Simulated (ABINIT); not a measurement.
Computed results, one entry a study.

### TlH3 (Pm-3m): zone-centre phonons

The structure is cubic, space group Pm-3m (No. 221). The conventional cell has a = 3.736 Å, b = 3.736 Å, c = 3.736 Å, α = 90.00°, β = 90.00°, γ = 90.00°. Tl has 6 H at 1.87 Å nearest. Nearest to H lie 2 Tl at 1.87 Å. Farther neighbours are not listed.

- method: DFT LDA, scalar-relativistic, plane waves, HGH norm-conserving pseudopotentials
- program: ABINIT 10.8.3
- settings of one run: cutoff 35 Ha, 8×8×8 k-mesh, nonlocal form Legendre, Gaussian occupations, smearing width 0.01 Ha, q point (0, 0, 0), tolvrs 1.00e-10
- notes: The structure was built from a prototype and need not be the compound’s stable phase. The program’s warnings: Pseudopotential file pspxc: 1, not equal TO input ixc: 7 
. These are harmonic frequencies at zero temperature: anharmonic shifts and linewidths and thermal expansion are left out. Spin-orbit coupling is left out, which can matter for the heavy elements here. The HGH files keep few electrons and have no core correction, which is cheap but rough for Tl. In a metal the frequencies hang on the k mesh and the smearing, most of all near Kohn anomalies.
- space group after relaxation: Pm-3m
- volume per atom: 13.0 Å³
- highest optical zone-centre mode (no LO-TO term): 1497 cm⁻¹
- lowest optical zone-centre mode: 181.2 cm⁻¹
- imaginary optical modes at the zone centre (no q mesh in this session): none

At the LDA level the optical modes of TlH3 (Pm-3m) at the zone centre run from 181 to 1497 cm⁻¹. The base run prints -0.54 GPa, mostly the error of a finite basis; the relaxation, with a smoothed and higher cutoff, had brought the cell to rest.

Measured cost of this study's runs, whether or not they are used above (ABINIT, LDA, TlH3, 4 atoms), on shared hosts:

| run | k-mesh | cutoff | hardware | runs | wall time |
| --- | --- | --- | --- | --- | --- |
| single point | 4×4×4 | 35 Ha | 2 MPI ranks of Arm Neoverse N1 | 1 | 8.3 s |
| relax cell and atoms | 4×4×4 | 35 Ha | 2 MPI ranks of Arm Neoverse N1 | 2 | 9.3 s to 1.9 min each |
| relax cell and atoms | 8×8×8 | 43 Ha | 2 MPI ranks of Arm Neoverse N1 | 1 | 82 s |
| single point | 8×8×8 | 35 Ha | 2 MPI ranks of Arm Neoverse N1 | 1 | 22 s |
| zone-centre linear response | 8×8×8 | 35 Ha | 2 MPI ranks of Arm Neoverse N1 | 1 | 2.2 min |
| zone-centre analysis | 8×8×8 | 35 Ha | 1 thread of Arm Neoverse N1 | 2 | 0.54 to 0.59 s each |

Each time is that of one step. Some steps read the files of earlier runs, which need not all be listed here.

[Hosts, paths, dates, database ids (printed as entryN), source tags and the programs' standing remarks are cut or masked in the printed files.]
